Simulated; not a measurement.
# Calculated records

```cif
data_cabrcl
_symmetry_space_group_name_H-M 'P 1'
_symmetry_Int_Tables_number 1
_cell_length_a 4.1409
_cell_length_b 4.1409
_cell_length_c 20.9988
_cell_angle_alpha 90.000
_cell_angle_beta 90.000
_cell_angle_gamma 120.000
_cell_volume 311.82
loop_
_atom_site_label
_atom_site_type_symbol
_atom_site_fract_x
_atom_site_fract_y
_atom_site_fract_z
_atom_site_occupancy
Br1 Br 0.66667 0.33333 0.42860 1
Ca2 Ca 0.00000 0.00000 0.50591 1
Cl3 Cl 0.33333 0.66667 0.57140 1
_calc_subject '1T-CaClBr monolayer in a perpendicular field'
_calc_method 'plane-wave DFT, PBE-D3(BJ), built-in PAW (and 4 further levels or steps)'
_calc_program 'unnamed code'
_calc_settings_of_one_run 'cutoff 420 eV, 12×12×1 k-mesh, smearing width 0.05 eV, 1 layers, stack 1T-CaClBr monolayer'
_calc_cost '11 runs, 42 min in all on 2 threads of Arm Neoverse N1, shared host (the runs of this entry)'
_calc_notes 'The program’s warnings: xc potential rough in thin density. Semilocal functionals give gaps that are too small, and excitons are not included. The field series itself is without spin-orbit coupling.'
_calc_gap_without_field '5.13 eV'
_calc_ionisation_energy_upper_face '7.50 eV'
_calc_electron_affinity_upper_face '2.37 eV'
_calc_step_between_the_vacuum_levels '-0.263 eV'
_calc_equivalent_conductor_thickness_atoms_held '3.96 Å'
_calc_largest_split_over_2k_that_stays_linear_in_k_at_0_v_a '0 eV Å'
_calc_largest_split_over_2k_that_stays_linear_in_k_at_minus_0p2_v_a '0 eV Å'
```

[Logs are printed without paths, hosts, clocks, repeated set-up lines and the standing remarks that a program may print on its own settings, such as how far it seeks lower states.]

[Hosts, paths, dates, database ids (printed as entryN), source tags and the programs' standing remarks are cut or masked in the printed files.]

[Maps of the electrostatic potential energy from the program leave out the sawtooth potential of an applied field or a dipole correction, so their vacuum need not be flat; planar profiles and work functions include it.]
